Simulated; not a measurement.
## BAs monolayer: energy less the reference against strain, fitted and tested on a withheld row

System: BAs monolayer, 1 B and 1 As in the cell. From the study “BAs monolayer: modes against biaxial strain in the plane of the sheet”.

Method: DFT PBE, scalar-relativistic, plane waves, PAW; PAW set soft_1. Settings shared by all rows: cutoff 420 eV, 9×9×1 k-mesh. The starting cell was built on a prototype and not taken from a measurement. Only the zone centre was solved, so an instability at another wavevector cannot show here.

Energies are extrapolated to zero smearing, and E0 is that at rest; the cell is clamped and the atoms are relaxed.

Computed values, one withheld:

| strain (%) | energy less the reference (meV/atom) |
| --- | --- |
| -3 | 48.9 |
| -2 | 21.1 |
| -1 | 5.1 |
| 0 | 0.0 |
| 1 | 4.8 |
| 2 | ? |
| 3 | 40.8 |
| 4 | 70.4 |
| 5 | 106.7 |

Q: What energy less the reference should the row at strain = 2 % hold? Fit a suitable law to the other rows.

**Law.** Counted from rest, the energy starts with the square of the strain, and a cubic term holds the first anharmonic part. In symbols, E = c2 x² + c3 x³, x in %, with energy less the reference in meV/atom.

**Fit.** Least squares on 7 rows gives c2 = 4.9886 and c3 = -0.1451.

| strain (%) | computed | fit | computed − fit |
| --- | --- | --- | --- |
| -3 | 48.9 | 48.82 | 0.08 |
| -2 | 21.1 | 21.12 | -0.02 |
| -1 | 5.1 | 5.13 | -0.03 |
| 1 | 4.8 | 4.84 | -0.04 |
| 3 | 40.8 | 40.98 | -0.18 |
| 4 | 70.4 | 70.53 | -0.13 |
| 5 | 106.7 | 106.58 | 0.12 |

The cubic term is negative, so stretching costs less than compression of the same size.

**Prediction.** At strain = 2 % the law predicts 18.79 meV/atom. The computed value is 18.7 meV/atom, 0.09 below the prediction. The row lies between fitted rows, so this is an interpolation. The miss is about equal to the rms residual of the fit, 0.10.

Wall times in the study that this comes from, which may hold more runs than are used here (PBE, BAs, 2 atoms, k-mesh 9×9×1, cutoff 420 eV), all on 4 threads of Arm Neoverse V2, shared host:

| run | runs | wall time |
| --- | --- | --- |
| cell relaxation | 2 | 2.3 to 4.1 s each |
| DFPT phonons | 9 | 8.1 to 9.6 s each |
| SCF | 8 | 0.97 to 1.2 s each |

[Hosts, paths, dates, database ids (printed as entryN), source tags and the programs' standing remarks are cut or masked in the printed files.]
